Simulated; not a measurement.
# SnS2/HfS2: short-period superlattices

Wanted: band edges and complex bands along the stacking of SnS2/HfS2. The crystals are SnS2 1T layers and HfS2 1T layers, on a common net of side 3.655 Å (-0.7 % and +0.7 % against typed lattice constants near PBE's). Layer spacings come from each crystal relaxed along the normal on that net, and the joins take the mean spacing. The stacks are then relaxed. The first steps treat the bulk crystals alone.

Program: an electronic-structure code. Level of theory: PBE+D3(BJ) DFT, plane waves, PAW files, in the first sound run; inputs show where later runs differ. Results are calculated unless marked as measured.

Report form: the programs' logs are mostly left out.

## 1. The starting structure

Symmetry: P-3m1, No. 164, trigonal system. The conventional cell has a = 3.655 Å, b = 3.655 Å, c = 5.900 Å, α = 90.00°, β = 90.00°, γ = 120.00°. Nearest to S lie 3 Sn at 2.58 Å. Nearest to Sn lie 6 S at 2.58 Å. Farther neighbours and most contacts between anions are not listed.

## 2. Relaxing along the normal, strain -0.0068, crystal SnS2 1T layers

The crystal is held to the common net and relaxed along the normal.

Input file input.yaml:

```yaml
crystal:
  lattice:
    - [3.655, 0.0, 0.0]
    - [-1.8275, 3.1653228508, 0.0]
    - [0.0, 0.0, 5.9]
  atoms:
    - { symbol: S, position: [0.3333333333, 0.6666666667, 0.0] }
    - { symbol: Sn, position: [0.0, 0.0, 0.2508474576] }
    - { symbol: S, position: [0.6666666667, 0.3333333333, 0.5016949153] }
kpoints:
  mp_grid: { grid: [8, 8, 4] }
scf:
  occupations: { method: fixed }
  max_iter: 120
hamiltonian:
  xc: pbe
  dispersion: d3bj
output: {}
relax:
  f_tol: 0.01
  max_steps: 40
  cell: { fix: [a, b, angles] }
```

The run is started by

```console
$ dft run input.yaml --threads 4 --pin off --max-ram 8192MiB --backend cpu --events-out ev --progress --plain --runs-dir out
```

It took 3.5 s on 4 threads of Arm Neoverse V1, shared host; peak memory 0.38 GiB.

Relaxation path:

```csv
step,energy less that of the first step (eV),largest force component (eV/Å),pressure (GPa),volume (Å³)
1,0.0000,0.0587,0.40,68.26
2,-0.0007,0.0845,0.01,67.62
3,-0.0014,0.0129,0.29,67.58
4,-0.0015,0.0002,0.38,67.45
5*,-0.0012,0.0004,0.38,67.45
```

Relaxation steps marked * repeat the geometry before them on a plane-wave basis chosen anew for their cell, so energy and pressure can jump there.

Forces are held to the 12 operations that the run works with; a distortion that breaks them can't arise in this run.

```csv
"conventional cell, symmetrised",before,after,change
a (Å),3.655,3.655,-0.0 %
b (Å),3.655,3.655,-0.0 %
c (Å),5.900,5.830,-1.2 %
volume (Å³/atom),22.75,22.48,-1.2 %
```

The atoms that moved most (Å, as changes of fractional coordinates times the final cell):

```csv
atom,dx,dy,dz,length
S3,0.000,0.000,0.021,0.021
S1,0.000,0.000,-0.021,0.021
```

Final coordinates:

```xyz
3
Lattice="3.6550 0.0000 0.0000 -1.8275 3.1653 0.0000 0.0000 0.0000 5.8299" Properties=species:S:1:pos:R:3 pbc="T T T"
S     0.0000    2.1102   -0.0210
Sn    0.0000    0.0000    1.4624
S     1.8275    1.0551    2.9458
```

Numbers from this step:

```yaml
free_energy: -7830.3983 eV
fermi_energy: 6.682 eV
pressure: 0.3812 GPa
```

The relaxation ends with a largest force component of 3.6e-4 eV/Å.

## 3. The bulk crystal and its band edges, strain -0.0068, crystal SnS2 1T layers

This step: PBE DFT, plane waves, PAW files.

The band edges of this cell are searched, off the mesh as well.

Input file input.yaml:

```yaml
crystal:
  lattice:
    - [3.655, 0.0, 0.0]
    - [-1.8275, 3.1653228508, 0.0]
    - [0.0, 0.0, 5.8298565155]
  atoms:
    - { symbol: S, position: [0.3333333333, 0.6666666667, -0.003596301] }
    - { symbol: Sn, position: [0.0, 0.0, 0.2508474576] }
    - { symbol: S, position: [0.6666666667, 0.3333333333, 0.5052912162] }
kpoints:
  mp_grid: { grid: [8, 8, 4] }
  band_path: { path: [VBM, CBM], npoints: 24 }
scf:
  occupations: { method: fixed }
  max_iter: 120
hamiltonian:
  xc: pbe
output:
  eigenvalues: true
checkpoint:
  write: SnS2.run
  compress: false
  write_wavefunctions: false
```

Wall time 2.9 s (4 threads); peak memory 0.34 GiB; 10 s of CPU time.

This step gave:

| Quantity | Value |
| --- | --- |
| free energy | -7829.4099 eV |
| gap on the k-mesh | 1.374 eV |
| gap on path | 1.264 eV, by band count; negative where bands overlap |
| edge places on path | 0, 0.8051 1/A along the path |

Electronic bands along the path, in eV, zero at the Fermi level (highest filled level under fixed occupations); v1 is the highest filled band, c1 the lowest empty one:

```csv
point,v4,v3,v2,v1,c1,c2,c3,c4
VBM,-1.34,-0.52,-0.43,0.02,2.45,4.18,5.06,5.60
halfway,-2.45,-1.86,-0.66,-0.30,2.10,4.84,6.24,6.78
CBM,-2.40,-2.12,-0.84,-0.62,1.28,4.63,6.10,6.42
```

The searched edges give 1.26 eV, under the 1.37 eV of the mesh, which misses an edge.

## 4. Relaxing along the normal, strain 0.0069, crystal HfS2 1T layers

This step: PBE+D3(BJ) DFT, plane waves, PAW files.

System of this step: HfS2. Symmetry: P-3m1, No. 164, trigonal system. The conventional cell has a = 3.655 Å, b = 3.655 Å, c = 5.850 Å, α = 90.00°, β = 90.00°, γ = 120.00°. Nearest to S lie 3 Hf at 2.56 Å. Hf has 6 S at 2.56 Å nearest. Farther neighbours and most contacts between anions are not listed.

Input file input.yaml:

```yaml
crystal:
  lattice:
    - [3.655, 0.0, 0.0]
    - [-1.8275, 3.1653228508, 0.0]
    - [0.0, 0.0, 5.85]
  atoms:
    - { symbol: S, position: [0.3333333333, 0.6666666667, 0.0] }
    - { symbol: Hf, position: [0.0, 0.0, 0.2478632479] }
    - { symbol: S, position: [0.6666666667, 0.3333333333, 0.4957264957] }
kpoints:
  mp_grid: { grid: [8, 8, 4] }
scf:
  occupations: { method: fixed }
  max_iter: 120
hamiltonian:
  xc: pbe
  dispersion: d3bj
output: {}
relax:
  f_tol: 0.01
  max_steps: 40
  cell: { fix: [a, b, angles] }
```

Wall time 3.4 s (4 threads); peak memory 0.4 GiB; 12 s of CPU time.

The steps of the relaxation:

```csv
step,energy less that of the first step (eV),largest force component (eV/Å),pressure (GPa),volume (Å³)
1,0.0000,0.1533,-2.41,67.68
2,-0.0023,0.1756,-0.70,66.70
3,-0.0051,0.0002,-1.40,66.29
4*,-0.0049,0.0003,-1.40,66.29
```

Relaxation steps marked * repeat the geometry before them on a plane-wave basis chosen anew for their cell, so energy and pressure can jump there.

Forces are held to the 12 operations that the run works with; a distortion that breaks them can't arise in this run.

```csv
"conventional cell, symmetrised",before,after,change
a (Å),3.655,3.655,-0.0 %
b (Å),3.655,3.655,-0.0 %
c (Å),5.850,5.730,-2.0 %
volume (Å³/atom),22.56,22.10,-2.0 %
```

The atoms that moved most (Å, as changes of fractional coordinates times the final cell):

```csv
atom,dx,dy,dz,length
S3,0.000,0.000,0.013,0.013
S1,0.000,0.000,-0.013,0.013
```

Final coordinates:

```xyz
3
Lattice="3.6550 0.0000 0.0000 -1.8275 3.1653 0.0000 0.0000 0.0000 5.7302" Properties=species:S:1:pos:R:3 pbc="T T T"
S     0.0000    2.1102   -0.0132
Hf    0.0000    0.0000    1.4203
S     1.8275    1.0551    2.8538
```

This step gave:

- free energy: -17531.1504 eV
- Fermi energy: 9.425 eV
- pressure: -1.402 GPa

The relaxation ends with a largest force component of 2.6e-4 eV/Å.

## 5. Band edges, strain 0.0069, crystal HfS2 1T layers

This step: PBE DFT, plane waves, PAW files.

The band edges of the next crystal.

Input file input.yaml:

```yaml
crystal:
  lattice:
    - [3.655, 0.0, 0.0]
    - [-1.8275, 3.1653228508, 0.0]
    - [0.0, 0.0, 5.7302025531]
  atoms:
    - { symbol: S, position: [0.3333333333, 0.6666666667, -0.0023032994] }
    - { symbol: Hf, position: [0.0, 0.0, 0.2478632479] }
    - { symbol: S, position: [0.6666666667, 0.3333333333, 0.4980297952] }
kpoints:
  mp_grid: { grid: [8, 8, 4] }
  band_path: { path: [VBM, CBM], npoints: 24 }
scf:
  occupations: { method: fixed }
  max_iter: 120
hamiltonian:
  xc: pbe
output:
  eigenvalues: true
checkpoint:
  write: HfS2.run
  compress: false
  write_wavefunctions: false
```

Wall time 2.5 s (4 threads); peak memory 0.36 GiB.

This step gave:

- free energy: -17530.1500 eV
- gap on the k-mesh: 0.9186 eV
- gap on path: 0.9186 eV, by band count; negative where bands overlap
- edge places on path: 0, 1.134 1/A along the path

The electronic bands at the labelled points (eV, zero at the Fermi level (highest filled level under fixed occupations); v1 is the highest filled band, c1 the lowest empty one):

```csv
point,v4,v3,v2,v1,c1,c2,c3,c4
VBM,-3.04,-0.30,-0.30,0.00,1.75,1.75,2.43,5.11
halfway,-2.69,-2.56,-1.41,-1.05,1.37,2.99,3.25,5.17
CBM,-2.87,-2.48,-1.28,-0.97,0.92,3.73,3.79,5.49
```

The searched edges give 0.919 eV, as on the mesh.

## 6. Relaxation, stack SnS2 12 / HfS2 6, atomic layers of each crystal 12×6

This step: PBE+D3(BJ) DFT, plane waves, PAW files.

System of this step: SnS2 (12) / HfS2 (6). The cell holds 18 atoms: 12 S, 4 Sn and 2 Hf. Its edges and angles: a = 3.655 Å, b = 3.655 Å, c = 34.780 Å, α = 90.0°, β = 90.0°, γ = 120.0°. Regions: 0: SnS2, 12 atoms (8 S and 4 Sn); 1: HfS2, 6 atoms (4 S and 2 Hf). The structure's axis is c.

The stack is relaxed at a fixed cell, since the spacings at the joins were only estimated. The total length stays as laid.

Input file input.yaml:

```yaml
crystal:
  lattice:
    - [3.655, 0.0, 0.0]
    - [-1.8275, 3.1653228508, 0.0]
    - [0.0, 0.0, 34.7798311682]
  atoms:
    - { symbol: S, position: [0.3333333333, 0.6666666667, 0.0] }
    - { symbol: Sn, position: [0.0, 0.0, 0.0426503107] }
    - { symbol: S, position: [0.6666666667, 0.3333333333, 0.0853006213] }
    - { symbol: S, position: [0.3333333333, 0.6666666667, 0.1676217601] }
    - { symbol: Sn, position: [0.0, 0.0, 0.2102720707] }
    - { symbol: S, position: [0.6666666667, 0.3333333333, 0.2529223814] }
    - { symbol: S, position: [0.3333333333, 0.6666666667, 0.3352435201] }
    - { symbol: Sn, position: [0.0, 0.0, 0.3778938308] }
    - { symbol: S, position: [0.6666666667, 0.3333333333, 0.4205441415] }
    - { symbol: S, position: [0.3333333333, 0.6666666667, 0.5028652802] }
    - { symbol: Sn, position: [0.0, 0.0, 0.5455155909] }
    - { symbol: S, position: [0.6666666667, 0.3333333333, 0.5881659015] }
    - { symbol: S, position: [0.3333333333, 0.6666666667, 0.6704881511] }
    - { symbol: Hf, position: [0.0, 0.0, 0.7117047108] }
    - { symbol: S, position: [0.6666666667, 0.3333333333, 0.7529212706] }
    - { symbol: S, position: [0.3333333333, 0.6666666667, 0.835244631] }
    - { symbol: Hf, position: [0.0, 0.0, 0.8764611907] }
    - { symbol: S, position: [0.6666666667, 0.3333333333, 0.9176777504] }
kpoints:
  mp_grid: { grid: [8, 8, 2] }
scf:
  occupations: { method: fixed }
  max_iter: 120
hamiltonian:
  xc: pbe
  dispersion: d3bj
output:
  eigenvalues: false
  forces: true
relax:
  f_tol: 0.02
  max_steps: 40
```

The job ended after 18 s (4 threads; peak memory 1.6 GiB; 69 s of CPU time).

Hardly anything moved in the relaxation; the energy changed by under 0.2 meV an atom.

This step gave:

| Item | Value |
| --- | --- |
| free energy | -66383.8952 eV |
| Fermi energy | 7.646 eV |

The largest force component on a free atom ends at 0.013 eV/Å.

## 7. Band edges of the superlattice, atomic layers of each crystal 12×6

This step: PBE DFT, plane waves, PAW files.

The band edges of this cell are searched, off the mesh as well. The next step's energy window follows from its gap.

Changes to input.yaml since step 6:

```diff
@@ -26,2 +26,3 @@
   mp_grid: { grid: [8, 8, 2] }
+  band_path: { path: [VBM, CBM], npoints: 24 }
 scf:
@@ -31,8 +32,7 @@
   xc: pbe
-  dispersion: d3bj
 output:
-  eigenvalues: false
-  forces: true
-relax:
-  f_tol: 0.02
-  max_steps: 40
+  eigenvalues: true
+  write_potential: true
+  write_density: true
+  volumetric_format: npy
+  elf: true
```

It took 1.9 min on 4 threads; peak memory 1.8 GiB.

This step gave:

* free energy: -66377.9417 eV
* gap on the k-mesh: 1.034 eV
* gap on path: 1.015 eV, by band count; negative where bands overlap
* edge places on path: 0, 1.019 1/A along the path

Electronic bands along the path, in eV, zero at the Fermi level (highest filled level under fixed occupations); v1 is the highest filled band, c1 the lowest empty one:

```csv
point,v4,v3,v2,v1,c1,c2,c3,c4
VBM,-0.40,-0.39,-0.36,0.02,2.03,2.06,2.12,2.14
halfway,-0.51,-0.50,-0.36,-0.33,1.69,1.73,2.02,2.18
CBM,-0.82,-0.77,-0.64,-0.55,1.03,1.10,1.19,1.26
```

Electrostatic potential energy in the ca plane at fractional y = 0.000, with atoms of Sn and Hf within 0.2 Å of it. With pseudopotentials it is smooth inside the atoms' cores, unlike the true potential.

Values in eV, 6 rows by 16 columns, each cell a mean:
```
 13   9  -1   1   7  13  13   5 -27 -20   9  13  12  -3 -30 -10
 13  10   1  -1   9  13  13   8  -4   0  10  13  12   6  -6   4
 12   8   9   9   7  12  12   8   8   8   8  13  10   8   8   8
 12   8   8   7   8  12  12   8   7   7   9  13  11   8   6   8
 13  10  -3  -4   9  13  13   8 -13  -7  10  13  12   4 -16   0
 13   9   1   4   6  13  13   4 -28 -22   9  13  12  -5 -30 -13
```
Columns run along c (16.0 Å, from fractional 0.46 to 0.92 of the cell; values clipped at the 3rd and 97th percentile), rows up along a (3.7 Å). Atoms in or near the plane, at fractional coordinates: Sn at (0.55, 0.00), Hf at (0.71, 0.00), Hf at (0.88, 0.00).

ELF in the ca plane at fractional y = 0.000, with atoms of Sn and Hf within 0.2 Å of it. It is the smooth field of the valence electrons, not physical close to the nuclei.

Ten even steps from '0' (0.00) to '9' (0.84), each cell a mean:
```
00001220002210000000017999610000000002899940
00123332123332100012214787313210002321588622
01356532233565310146742222257630015664222236
02688753235788620268985212689851037887411368
03788852125888730279987324799861048998632589
02788853135888720278986323799861037998522479
01577643234677510157863111478741026886211257
00234432223443200024422554235420013442355323
00012221012221000001116999411100001112799831
00001220002210000000018999710000000003999950
```
Columns run along c (16.0 Å, from fractional 0.46 to 0.92 of the cell), rows up along a (3.7 Å). Atoms in or near the plane, at fractional coordinates: Sn at (0.55, 0.00), Hf at (0.71, 0.00), Hf at (0.88, 0.00).

Valence density in the ca plane at fractional y = 0.000, with atoms of Sn and Hf within 0.2 Å of it. It is the smooth field of the valence electrons, not physical close to the nuclei.

Values in units of 1e0 e/Å³, 6 rows by 16 columns, each cell a mean:
```
0.5 6.0 0.9 0.1 0.0 0.1 0.9 6.0 0.5 0.0 0.0 0.1 1.7 5.4 0.3 0.0
0.3 0.6 0.3 0.1 0.0 0.1 0.3 0.6 0.3 0.1 0.0 0.2 0.3 0.5 0.2 0.1
0.3 0.2 0.3 0.2 0.1 0.2 0.3 0.2 0.3 0.2 0.1 0.3 0.3 0.2 0.3 0.2
0.3 0.2 0.3 0.2 0.1 0.2 0.3 0.2 0.3 0.2 0.1 0.3 0.3 0.2 0.3 0.1
0.3 1.3 0.4 0.1 0.0 0.1 0.4 1.3 0.3 0.1 0.0 0.1 0.5 1.2 0.2 0.1
0.6 8.9 1.3 0.1 0.0 0.1 1.2 8.9 0.6 0.0 0.0 0.1 2.5 8.0 0.3 0.0
```
Columns run along c (16.0 Å, from fractional 0.00 to 0.46 of the cell), rows up along a (3.7 Å). Atoms in or near the plane, at fractional coordinates: Sn at (0.04, 0.00), Sn at (0.21, 0.00), Sn at (0.38, 0.00).

The searched edges give 1.01 eV, against 1.03 eV on the mesh.

## 8. Minibands and complex bands along the stacking, atomic layers of each crystal 12×6, gap between the searched band edges 1.01484 eV

This step: PBE DFT, plane waves, PAW files; complex bands by layer matching along the plane's normal.

The whole cell is now the period, so open channels are minibands and Im kz is the decay through the stack.

Changes to input.yaml since step 7:

```diff
@@ -26,3 +26,2 @@
   mp_grid: { grid: [8, 8, 2] }
-  band_path: { path: [VBM, CBM], npoints: 24 }
 scf:
@@ -34,5 +33,6 @@
   eigenvalues: true
-  write_potential: true
-  write_density: true
-  volumetric_format: npy
-  elf: true
+  transmission:
+    leads: [[0, 0]]
+    kpoints: [[0.0, 0.0], [0.0, -0.5]]
+    e_range: [-1.5, 2.51]
+    de: 0.06
```

Elapsed: 27 s, on 4 threads; peak memory 1.6 GiB.

Numbers from this step:

```
decay constant at the filling level, zone centre          : 0.1409 Å⁻¹
decay constant at the filling level, slowest listed point : 0.1409 Å⁻¹
```

Lower lead, k parallel (0, 0); values up to 0.5182 1/Å, a degenerate pair printed once or twice; energies at which all values exceed this have no row. The Im kz of the slowest decaying states by energy, zero at the highest filled level on the SCF mesh:

```csv
energy (eV),decay 1 (Å⁻¹),decay 2 (Å⁻¹)
-1.50,-,-
-1.38,-,-
-1.20,-,-
-1.08,0.00353,0.446
-0.96,0.0518,-
-0.84,0.236,-
-0.66,0.227,-
-0.54,0.120,-
-0.42,0.221,-
-0.30,0.279,-
-0.12,0.0206,0.305
0.00,0.0253,0.415
0.12,0.0796,0.468
0.30,0.115,-
0.42,0.130,-
0.54,0.141,-
0.66,0.149,-
0.84,0.157,-
0.96,0.159,-
1.08,0.158,-
1.26,0.152,-
1.38,0.144,-
1.50,0.131,-
1.62,0.110,-
1.80,0.0364,-
1.92,0.0743,-
2.04,0.0580,-
2.16,0.0360,-
2.34,0.0631,-
2.46,-,-
```

Lower lead, k parallel (0, -0.5); values up to 0.5182 1/Å, a degenerate pair printed once or twice; energies at which all values exceed this have no row. The Im kz of the slowest decaying states by energy, zero at the highest filled level on the SCF mesh:

```csv
energy (eV),decay 1 (Å⁻¹),decay 2 (Å⁻¹),decay 3 (Å⁻¹)
-1.50,0.0839,0.263,0.284
-1.38,0.0920,0.199,0.252
-1.26,0.178,0.220,-
-1.20,0.146,0.240,-
-1.08,0.0346,0.176,0.242
-0.96,0.136,0.159,-
-0.84,0.0343,0.107,0.259
-0.78,0.0571,0.0756,0.273
-0.66,0.0907,0.135,0.289
-0.54,0.134,0.173,0.299
-0.42,0.200,0.254,0.304
-0.30,0.221,0.306,0.308
-0.24,0.230,0.306,0.329
-0.12,0.247,0.303,0.362
0.00,0.263,0.294,0.389
0.12,0.281,0.411,-
0.24,0.280,0.430,-
0.30,0.279,0.438,-
0.42,0.274,0.453,-
0.54,0.267,0.466,-
0.66,0.255,0.477,-
0.72,0.248,0.482,-
0.84,0.194,0.259,0.491
0.96,0.129,0.251,0.498
1.08,0.227,0.505,-
1.20,0.0501,0.174,0.510
1.26,0.0145,0.206,0.513
1.38,0.0285,0.195,0.517
1.50,0.143,0.231,-
1.62,0.203,0.266,-
1.74,0.238,0.285,-
1.80,0.251,0.292,-
1.92,0.274,0.303,-
2.04,0.292,0.311,-
2.16,0.307,0.316,-
2.22,0.314,0.317,-
2.34,0.323,0.323,-
2.46,0.323,0.335,-
```

At the listed wavevectors the last open channel is at -0.06 eV and the next at +1.08 eV on the grid. At +0.54 eV, the grid energy nearest the filling level (the middle of the gap on the SCF mesh), the slowest state at the listed wavevectors decays with κ = 0.141 Å⁻¹, its amplitude falling by e over 7.1 Å.

## 9. Relaxing the interfaces, stack SnS2 6 / HfS2 6, atomic layers of each crystal 6×6

This step: PBE+D3(BJ) DFT, plane waves, PAW files.

System of this step: SnS2 (6) / HfS2 (6). The cell holds 12 atoms: 8 S, 2 Sn and 2 Hf. Cell: a = 3.655 Å, b = 3.655 Å, c = 23.120 Å, α = 90.0°, β = 90.0°, γ = 120.0°. Regions: 0: SnS2, 6 atoms (4 S and 2 Sn); 1: HfS2, 6 atoms (4 S and 2 Hf). The structure's axis is c.

Input file input.yaml:

```yaml
crystal:
  lattice:
    - [3.655, 0.0, 0.0]
    - [-1.8275, 3.1653228508, 0.0]
    - [0.0, 0.0, 23.1201181372]
  atoms:
    - { symbol: S, position: [0.3333333333, 0.6666666667, 0.0] }
    - { symbol: Sn, position: [0.0, 0.0, 0.0641593004] }
    - { symbol: S, position: [0.6666666667, 0.3333333333, 0.1283186007] }
    - { symbol: S, position: [0.3333333333, 0.6666666667, 0.2521551352] }
    - { symbol: Sn, position: [0.0, 0.0, 0.3163144356] }
    - { symbol: S, position: [0.6666666667, 0.3333333333, 0.380473736] }
    - { symbol: S, position: [0.3333333333, 0.6666666667, 0.5043119415] }
    - { symbol: Hf, position: [0.0, 0.0, 0.5663144356] }
    - { symbol: S, position: [0.6666666667, 0.3333333333, 0.6283169297] }
    - { symbol: S, position: [0.3333333333, 0.6666666667, 0.7521568063] }
    - { symbol: Hf, position: [0.0, 0.0, 0.8141593004] }
    - { symbol: S, position: [0.6666666667, 0.3333333333, 0.8761617944] }
kpoints:
  mp_grid: { grid: [8, 8, 2] }
scf:
  occupations: { method: fixed }
  max_iter: 120
hamiltonian:
  xc: pbe
  dispersion: d3bj
output:
  eigenvalues: false
  forces: true
relax:
  f_tol: 0.02
  max_steps: 40
```

It took 8.2 s on 4 threads; peak memory 0.95 GiB; 32 s of CPU time.

No atom moved by 0.005 Å in the relaxation.

Numbers from this step:

- free energy: -50723.0985 eV
- Fermi energy: 8.073 eV

The largest force component on a free atom ends at 0.012 eV/Å.

(Part 1 of 2 ends here.)

[Logs are printed without paths, hosts, clocks, repeated set-up lines and the standing remarks that a program may print on its own settings, such as how far it seeks lower states.]

[Hosts, paths, dates, database ids (printed as entryN), source tags and the programs' standing remarks are cut or masked in the printed files.]
